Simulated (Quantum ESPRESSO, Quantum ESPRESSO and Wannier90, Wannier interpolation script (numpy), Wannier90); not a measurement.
# 2H CrF2 monolayer: anomalous Hall and Nernst conductivities from Wannier functions

How large a transverse current does the Berry curvature of 2H CrF2 monolayer drive, and how does it follow the filling?

Main program and level: Quantum ESPRESSO and Wannier90; PBE, plane waves, spinors with spin–orbit coupling; Wannier interpolation.

### Step 1. The structure

The cell holds 3 atoms: 1 Cr and 2 F. Its edges and angles: a = 2.497 Å, b = 2.497 Å, c = 15.540 Å, α = 90.0°, β = 90.0°, γ = 120.0°. own sheet built from covalent radii, 13 A of vacuum; start for a relaxation. Vacuum lies along c.

 

### Step 2. Coarse relaxation

The built sheet is only a guess, so atoms and in-plane cell are relaxed first, cheaply: no spin–orbit coupling and a coarse mesh. The height of the cell is held.

relax.in

```
&control
  calculation = 'vc-relax', prefix = 'w', outdir = './tmp', pseudo_dir = './pseudo', forc_conv_thr = 2e-03, etot_conv_thr = 1e-5, nstep = 45
/
&system
  ibrav = 0, nat = 3, ntyp = 2
  ecutwfc = 85
  occupations = 'smearing', smearing = 'fd', degauss = 0.003675
  nspin = 2
  starting_magnetization(1) = 0.321
/
&electrons
  conv_thr = 1e-09, mixing_beta = 0.4, electron_maxstep = 100
/
&ions
/
&cell
  cell_dofree = '2Dxy', press_conv_thr = 2.0
/
CELL_PARAMETERS angstrom
 2.4970400000 0.0000000000 0.0000000000
 -1.2485200000 2.1625000000 0.0000000000
 0.0000000000 0.0000000000 15.5400000000
ATOMIC_SPECIES
 Cr 1.0 Cr.upf
 F 1.0 F.upf
ATOMIC_POSITIONS crystal
 Cr 0.0000000000 0.0000000000 0.5000000000
 F 0.3333333300 0.6666666700 0.5816782000
 F 0.3333333300 0.6666666700 0.4183218000
K_POINTS automatic
 7 7 1 0 0 0
```

Run with:

```sh
$ OMP_NUM_THREADS=1 mpirun -n 4 pw.x -nk 4 -in relax.in > relax.out
```

The log of the run:

```text
[excerpt: banner, timings and solver notes left out]
Program PWSCF v.7.5 starts
     bravais-lattice index     =            0
     lattice parameter (alat)  =       4.7187  a.u.
     unit-cell volume          =     566.2774 (a.u.)^3
     number of atoms/cell      =            3
     number of atomic types    =            2
     number of electrons       =        28.00
     number of Kohn-Sham states=           18
[...]
Called by *egterg:
     Called by h_psi:
                                        0.00s GPU  (    1443 calls)
     General routines
     Parallel routines
=------------------------------------------------------------------------------=
   JOB DONE.
=------------------------------------------------------------------------------=
=------------------------------------------------------------------------------=
   JOB DONE.
=------------------------------------------------------------------------------=
[key lines of the parts left out:]
!    total energy              =    -276.64161902 Ry
total magnetization       =     2.00 Bohr mag/cell
the Fermi energy is    -0.6676 ev
convergence has been achieved in  16 iterations
```

Elapsed: 88 s, on 4 MPI ranks of Intel Xeon Platinum 8488C (Sapphire Rapids), shared host; 5.9 min of CPU time.

Over 9 geometries the lattice constant goes from 2.497 to 2.739 Å and the thickness between the outer atoms from 2.54 to 2.61 Å; the total force ends at 2.0e-4 eV/Å.

### Step 3. Relaxation

A finer mesh and a tighter force limit finish the relaxation; a new start also renews the basis for the changed cell.

relax.in

```
&control
  calculation = 'vc-relax', prefix = 'w', outdir = './tmp', pseudo_dir = './pseudo', forc_conv_thr = 4e-04, etot_conv_thr = 1e-5, nstep = 45
/
&system
  ibrav = 0, nat = 3, ntyp = 2
  ecutwfc = 85
  occupations = 'smearing', smearing = 'fd', degauss = 0.003675
  nspin = 2
  starting_magnetization(1) = 0.321
/
&electrons
  conv_thr = 1e-09, mixing_beta = 0.4, electron_maxstep = 100
/
&ions
/
&cell
  cell_dofree = '2Dxy', press_conv_thr = 0.5
/
CELL_PARAMETERS angstrom
 2.7386211564 0.0000000000 0.0000000000
 -1.3693105782 2.3717154928 0.0000000000
 0.0000000000 0.0000000000 15.5400000000
ATOMIC_SPECIES
 Cr 1.0 Cr.upf
 F 1.0 F.upf
ATOMIC_POSITIONS crystal
 Cr -0.0000000000 -0.0000000000 0.5000000000
 F 0.3333333333 0.6666666667 0.5839420375
 F 0.3333333333 0.6666666667 0.4160579625
K_POINTS automatic
 9 9 1 0 0 0
```

The log of the run:

```text
[excerpt: banner, timings and solver notes left out]
[banner, memory and clock lines left out]
     bravais-lattice index     =            0
     lattice parameter (alat)  =       5.1752  a.u.
     unit-cell volume          =     681.1491 (a.u.)^3
     number of atoms/cell      =            3
     number of atomic types    =            2
     number of electrons       =        28.00
[...]
0.00000000   0.00000000  -0.00000495            0.00        0.00       -0.73
     XML data file, charge density, pseudopotentials, collected wavefunctions
                                        0.00s GPU  (    1832 calls)
Note: The following floating-point exceptions are signalling: IEEE_DENORMAL
                                        0.00s GPU  (    1832 calls)
Note: The following floating-point exceptions are signalling: IEEE_DENORMAL
[key lines of the parts left out:]
!    total energy              =    -276.69359884 Ry
total magnetization       =     4.00 Bohr mag/cell
the Fermi energy is    -1.6648 ev
convergence has been achieved in  13 iterations
```

Elapsed: 2.3 min, on 4 MPI ranks; 9.1 min of CPU time.

Over 9 geometries the lattice constant goes from 2.739 to 3.022 Å and the thickness between the outer atoms from 2.61 to 2.42 Å; the total force ends at 0.004 eV/Å.

### Step 4. Self-consistent run

Anomalous and spin Hall currents need spin–orbit coupling here, so the states are spinors from the start. The run fixes the density and the energy scale for the windows of the Wannier step. With the coupling on, the direction of the moments lowers the symmetry and decides which components may be finite.

Starting order: parallel moments, majority spin along (0.00, 0.00, 1.00).

scf.in

```
&control
  calculation = 'scf', prefix = 'w', outdir = './tmp', pseudo_dir = './pseudo'
/
&system
  ibrav = 0, nat = 3, ntyp = 2
  ecutwfc = 80
  occupations = 'smearing', smearing = 'fd', degauss = 0.003675
  nbnd = 39
  noncolin = .true., lspinorb = .true.
  starting_magnetization(1) = 0.321, angle1(1) = 0.0000, angle2(1) = 0.0000
/
&electrons
  conv_thr = 1e-09, mixing_beta = 0.7, mixing_mode = 'plain', electron_maxstep = 100
/
CELL_PARAMETERS angstrom
 3.02169581 0.00000000 0.00000000
 -1.51084791 2.61686533 0.00000000
 0.00000000 0.00000000 15.54000000
ATOMIC_SPECIES
 Cr 1.0 Cr.upf
 F 1.0 F.upf
ATOMIC_POSITIONS crystal
 Cr 0.00000000 0.00000000 0.50000000
 F 0.33333333 0.66666667 0.57793633
 F 0.33333333 0.66666667 0.42206367
K_POINTS automatic
 6 6 1 0 0 0
```

Run with:

```sh
$ OMP_NUM_THREADS=1 mpirun -n 4 pw.x -nk 4 -in scf.in > scf.out
```

The log of the run:

```text
[excerpt: banner, timings and solver notes left out]
[banner, memory and clock lines left out]
     bravais-lattice index     =            0
     lattice parameter (alat)  =       5.7102  a.u.
     unit-cell volume          =     829.2390 (a.u.)^3
     number of atoms/cell      =            3
     number of atomic types    =            2
     number of electrons       =        28.00
     number of Kohn-Sham states=           39
     kinetic-energy cutoff     =      80.0000  Ry
     charge density cutoff     =     320.0000  Ry
     scf convergence threshold =      1.0E-09
     mixing beta               =       0.7000
     number of iterations used =            8  plain     mixing
     Exchange-correlation= PBE
                           (   1   4   3   4   0   0   0)
     Noncollinear calculation with spin-orbit
     celldm(1)=   5.710178  celldm(2)=   0.000000  celldm(3)=   0.000000
     celldm(4)=   0.000000  celldm(5)=   0.000000  celldm(6)=   0.000000
     crystal axes: (cart. coord. in units of alat)
               a(1) = (   1.000000   0.000000   0.000000 )
               a(2) = (  -0.500000   0.866025   0.000000 )
               a(3) = (   0.000000   0.000000   5.142808 )
     reciprocal axes: (cart. coord. in units 2 pi/alat)
               b(1) = (  1.000000  0.577350 -0.000000 )
               b(2) = (  0.000000  1.154701  0.000000 )
               b(3) = (  0.000000 -0.000000  0.194446 )
     PseudoPot. # 1 for Cr read from file:
     ./pseudo/Cr.upf
     Pseudo is Norm-conserving + core correction, Zval = 14.0
     Generated using ONCVPSP code by D. R. Hamann
     PseudoPot. # 2 for F  read from file:
     ./pseudo/F.upf
     Pseudo is Norm-conserving + core correction, Zval =  7.0
     Generated using ONCVPSP code by D. R. Hamann
     atomic species   valence    mass     pseudopotential
     Cr               14.00     1.00000     Cr( 1.00)
     F                 7.00     1.00000     F ( 1.00)
     12 Sym. Ops. (no inversion) found
   Cartesian axes
     site n.     atom                  positions (alat units)
         1        Cr     tau(   1) = (   0.0000000   0.0000000   2.5714038  )
         2        F      tau(   2) = (  -0.0000000   0.5773503   2.9722153  )
         3        F      tau(   3) = (  -0.0000000   0.5773503   2.1705922  )
     number of k points=    10  Fermi-Dirac smearing, width (Ry)=  0.0037
                       cart. coord. in units 2pi/alat
        k(    1) = (   0.0000000   0.0000000   0.0000000), wk =   0.0277778
[... cut ...]
    -3.6364  -2.1637  -2.0791  -1.9251  -1.4355  -0.0452   1.1369   1.5678
     1.6885   1.8290   2.1670   3.6415   5.2289   5.5459   5.7533
          k = 0.1667 0.4811 0.0000 ( 10020 PWs)   bands (ev):
   -74.5711 -70.6009 -46.4263 -46.1507 -45.7042 -42.2372 -42.1954 -41.5903
   -26.0488 -25.9337 -25.6974 -25.6026  -8.9514  -8.5814  -8.4532  -8.4500
    -8.1227  -8.1192  -7.7060  -7.6873  -7.5115  -7.4107  -6.5611  -6.3267
    -3.6458  -2.4391  -1.8333  -1.7775  -1.2124  -0.1080   1.3054   1.5714
     1.8522   2.1917   4.3119   6.1200   7.3299   7.4470   7.6090
          k = 0.3333 0.5774 0.0000 ( 10026 PWs)   bands (ev):
   -74.5692 -70.5987 -46.4322 -46.1475 -45.7208 -42.2522 -42.1907 -41.6013
   -26.0049 -25.8921 -25.6836 -25.5907  -8.6674  -8.4517  -8.4006  -8.3463
    -8.2602  -8.1611  -8.1070  -8.0657  -7.6476  -7.4711  -6.6162  -6.3419
    -3.4989  -2.7712  -1.7239  -1.6519  -1.1276   0.0346   1.3684   1.4452
     1.8715   2.3037   5.3354   7.5545   7.6660   9.0405   9.1631
          k =-0.1667 0.2887 0.0000 ( 10042 PWs)   bands (ev):
   -74.5770 -70.6075 -46.4027 -46.1602 -45.6609 -42.2095 -42.1813 -41.5686
   -26.1842 -26.0614 -25.7365 -25.6365  -8.7378  -8.6590  -8.3495  -8.2399
    -7.9677  -7.6680  -7.6007  -7.5208  -7.3506  -7.2543  -6.4894  -6.3184
    -3.6545  -2.1906  -2.0272  -1.9531  -1.4140  -0.0274   1.1571   1.5502
     1.6720   1.8123   2.1604   3.6557   5.2291   5.3983   5.5465
          k =-0.1667 0.4811 0.0000 ( 10020 PWs)   bands (ev):
   -74.5711 -70.6009 -46.4378 -46.1505 -45.6912 -42.2155 -42.1957 -41.6146
   -26.0536 -25.9275 -25.6975 -25.6026  -8.9462  -8.5870  -8.4738  -8.4550
    -8.1125  -8.1005  -7.6991  -7.6573  -7.5173  -7.4380  -6.5610  -6.3269
    -3.6783  -2.4588  -1.8078  -1.7693  -1.1916  -0.0825   1.3287   1.5786
     1.8361   2.1364   4.3094   6.1326   7.3405   7.4479   7.6085
          k =-0.3333 0.5774 0.0000 ( 10026 PWs)   bands (ev):
   -74.5692 -70.5987 -46.4494 -46.1472 -45.7013 -42.2194 -42.1912 -41.6382
   -26.0119 -25.8829 -25.6837 -25.5906  -8.6925  -8.4191  -8.4033  -8.3598
    -8.2328  -8.1952  -8.0898  -8.0560  -7.6111  -7.5084  -6.6188  -6.3411
    -3.5575  -2.7701  -1.7600  -1.5772  -1.1046   0.0775   1.3672   1.4805
     1.8466   2.2312   5.3511   7.5720   7.6614   9.0243   9.1733
     the Fermi energy is    -1.6686 ev
!    total energy              =    -276.66824203 Ry
     estimated scf accuracy    <          4.8E-11 Ry
     smearing contrib. (-TS)   =      -0.00156969 Ry
     internal energy E=F+TS    =    -276.66667234 Ry
     The total energy is F=E-TS. E is the sum of the following terms:
     one-electron contribution =   -1180.16344733 Ry
     hartree contribution      =     593.43972470 Ry
     xc contribution           =     -48.75325719 Ry
     ewald contribution        =     358.81030749 Ry
     total magnetization       =    -0.00    -0.00     4.00 Bohr mag/cell
     absolute magnetization    =     4.00 Bohr mag/cell
     convergence has been achieved in  11 iterations
     XML data file, charge density, pseudopotentials, collected wavefunctions
                                        0.00s GPU  (     136 calls)
                                        0.00s GPU  (     136 calls)
```

The job ended after 41 s (4 MPI ranks; 2.7 min of CPU time).

Read from the output:

```
Fermi energy           : -1.669 eV
magnetization          : 0, 0, 4 μB
absolute magnetization : 4 μB
```

Spin moment in the sphere by atom:

```tsv
atom	x (μB)	y (μB)	z (μB)	size
Cr1	0.00	0.00	3.21	3.21
F2	0.00	0.00	0.05	0.05
F3	0.00	0.00	0.05	0.05
```

The run ends ferromagnetic, in the typed pattern.

### Step 5. Reference path

A path that lies mostly off the mesh serves as the test of the interpolation.

bands.in

```
&control
  calculation = 'bands', prefix = 'w', outdir = './tmp', pseudo_dir = './pseudo', verbosity = 'low'
/
&system
  ibrav = 0, nat = 3, ntyp = 2
  ecutwfc = 80
  occupations = 'smearing', smearing = 'fd', degauss = 0.003675
  nbnd = 39
  noncolin = .true., lspinorb = .true.
  starting_magnetization(1) = 0.321, angle1(1) = 0.0000, angle2(1) = 0.0000
/
&electrons
  conv_thr = 1e-09, mixing_beta = 0.7, mixing_mode = 'plain', electron_maxstep = 100, diago_full_acc = .true.
/
CELL_PARAMETERS angstrom
 3.02169581 0.00000000 0.00000000
 -1.51084791 2.61686533 0.00000000
 0.00000000 0.00000000 15.54000000
ATOMIC_SPECIES
 Cr 1.0 Cr.upf
 F 1.0 F.upf
ATOMIC_POSITIONS crystal
 Cr 0.00000000 0.00000000 0.50000000
 F 0.33333333 0.66666667 0.57793633
 F 0.33333333 0.66666667 0.42206367
K_POINTS crystal_b
4
 0.00000000 0.00000000 0.00000000 10
 0.50000000 -0.00000000 0.00000000 10
 0.33333333 0.33333333 0.00000000 10
 0.00000000 0.00000000 0.00000000 10
```

Run with:

```sh
$ OMP_NUM_THREADS=1 mpirun -n 4 pw.x -nk 4 -in bands.in > bands.out
```

The log of the run:

```text
[excerpt: banner, timings and solver notes left out]
[banner, memory and clock lines left out]
     bravais-lattice index     =            0
     lattice parameter (alat)  =       5.7102  a.u.
     unit-cell volume          =     829.2390 (a.u.)^3
     number of atoms/cell      =            3
     number of atomic types    =            2
     number of electrons       =        28.00
     number of Kohn-Sham states=           39
     kinetic-energy cutoff     =      80.0000  Ry
     charge density cutoff     =     320.0000  Ry
     Exchange-correlation= PBE
[...]
1.2821   1.3040   1.3289   1.3797   3.2896   3.4937   3.8967
          k = 0.0000 0.0000 0.0000 ( 10001 PWs)   bands (ev):
   -74.5868 -70.6185 -46.3458 -46.1764 -45.6075 -42.2324 -42.1205 -41.4943
   -26.4035 -26.2844 -25.7989 -25.6904  -9.2736  -8.7515  -7.7201  -7.6930
    -7.3022  -7.2632  -7.1340  -7.0937  -6.9006  -6.8594  -6.5211  -6.3950
    -3.0392  -2.2938  -2.2421  -1.8730  -1.8317  -0.4349   0.3848   1.1807
     1.2411   1.2974   1.3344   1.3726   3.1887   3.3859   3.8260
     XML data file, pseudopotentials, collected wavefunctions
                                        0.00s GPU  (     295 calls)
                                        0.00s GPU  (     295 calls)
```

Wall time 63 s (4 MPI ranks).

### Step 6. Non-self-consistent run

This interface needs every point of a uniform mesh, without symmetry, and many empty states for the outer window.

nscf.in

```
&control
  calculation = 'nscf', prefix = 'w', outdir = './tmp', pseudo_dir = './pseudo', verbosity = 'low'
/
&system
  ibrav = 0, nat = 3, ntyp = 2
  ecutwfc = 80
  occupations = 'smearing', smearing = 'fd', degauss = 0.003675
  nbnd = 102
  noncolin = .true., lspinorb = .true.
  starting_magnetization(1) = 0.321, angle1(1) = 0.0000, angle2(1) = 0.0000
  nosym = .true., noinv = .true.
/
&electrons
  conv_thr = 1e-09, mixing_beta = 0.7, mixing_mode = 'plain', electron_maxstep = 100, diago_full_acc = .true.
/
CELL_PARAMETERS angstrom
 3.02169581 0.00000000 0.00000000
 -1.51084791 2.61686533 0.00000000
 0.00000000 0.00000000 15.54000000
ATOMIC_SPECIES
 Cr 1.0 Cr.upf
 F 1.0 F.upf
ATOMIC_POSITIONS crystal
 Cr 0.00000000 0.00000000 0.50000000
 F 0.33333333 0.66666667 0.57793633
 F 0.33333333 0.66666667 0.42206367
K_POINTS crystal
25
 0.0000000000 0.0000000000 0.0000000000 0.04000000
 0.0000000000 0.2000000000 0.0000000000 0.04000000
 0.0000000000 0.4000000000 0.0000000000 0.04000000
 ... (the rest of the uniform mesh)
```

Run with:

```sh
$ OMP_NUM_THREADS=1 mpirun -n 4 pw.x -nk 4 -in nscf.in > nscf.out
```

The log of the run:

```text
[excerpt: banner, timings and solver notes left out]
[banner, memory and clock lines left out]
     bravais-lattice index     =            0
     lattice parameter (alat)  =       5.7102  a.u.
     unit-cell volume          =     829.2390 (a.u.)^3
     number of atoms/cell      =            3
     number of atomic types    =            2
     number of electrons       =        28.00
     number of Kohn-Sham states=          102
     kinetic-energy cutoff     =      80.0000  Ry
     charge density cutoff     =     320.0000  Ry
[...]
15.8277  15.8831  15.9279  16.0979  16.4871  16.5899  17.5379  17.5999
    18.0647  18.3110  18.3495  18.4838  18.5764  18.9379  19.4845  19.7099
    19.7538  19.9865  21.0755  21.3097  21.3200  21.7504  21.8652  22.2427
    22.2585  22.4739  23.1801  23.6002  24.2309  24.5623  24.5985  25.2299
    26.0247  26.2053  26.2590  26.7661  26.9864  27.0235
     the Fermi energy is    -1.6565 ev
     (compare with:    -1.6686 eV, computed in scf)
     XML data file, pseudopotentials, collected wavefunctions
                                        0.00s GPU  (     358 calls)
                                        0.00s GPU  (     358 calls)
```

Elapsed: 3.3 min, on 4 MPI ranks; 13 min of CPU time.

### Step 7. Overlaps, projections and spin matrices

Overlaps between neighbouring points give spreads and the position operator; the spin matrices serve the spin current.

pw2wan.in

```
&inputpp
  outdir = './tmp', prefix = 'w', seedname = 'w'
  write_mmn = .true., write_amn = .true., write_spn = .true., spn_formatted = .true.
/
```

Run with:

```sh
$ OMP_NUM_THREADS=1 mpirun -n 4 pw2wannier90.x -in pw2wan.in > pw2wannier90.out
```

The log of the run:

```text
[excerpt: banner, timings and solver notes left out]
[banner, memory and clock lines left out]
     Reading nscf_save data
     ./tmp/w.save/
     IMPORTANT: XC functional enforced from input :
     Exchange-correlation= PBE
                           (   1   4   3   4   0   0   0)
     Any further DFT definition will be discarded
     Please, verify this is what you really want
     Reading collected, re-writing distributed wavefunctions
      Spin CASE ( non-collinear )
  Wannier mode is: standalone
  -----------------
  *** Reading nnkp
  -----------------
[...]
0.000000    0.000000    2.571404  2  1  1    1.000000
[... cut ...]
  *** Compute  A projections
  Number of local k points =       25
  AMN calculated
  ---------------
  *** Compute  M
  ---------------
  Number of local k points =       25
  MMN calculated
  ------------------
  *** Compute  Spin
  ------------------
  Number of local k points =       25
  SPIN calculated
  *** Orbital terms are not computed
  *** SHC terms are not computed
  ----------------
  *** Write bands
  ----------------
  *** Plot info is not printed
  *** Parity info is not printed
  ------------
  *** Stop pp
  ------------
     Internal routines:
     Internal routines:
```

Run time: 33 s. Hardware: 4 MPI ranks; 2.2 min of CPU time.

(Part 1 of 3 ends here.)

[Logs and program files are shortened in this print: banners, set-up blocks, solver, clock and traceback lines can be left out without a mark of their own.]

[Logs are printed without paths, hosts, clocks, repeated set-up lines and the standing remarks that a program may print on its own settings, such as how far it seeks lower states.]

[Hosts, paths, dates, database ids (printed as entryN), source tags and the programs' standing remarks are cut or masked in the printed files.]

[Where a cell is said to come from a database of computed structures, the database is the Materials Project.]

[Lattice constants of own cells that a recipe calls measured were typed without a cited source.]
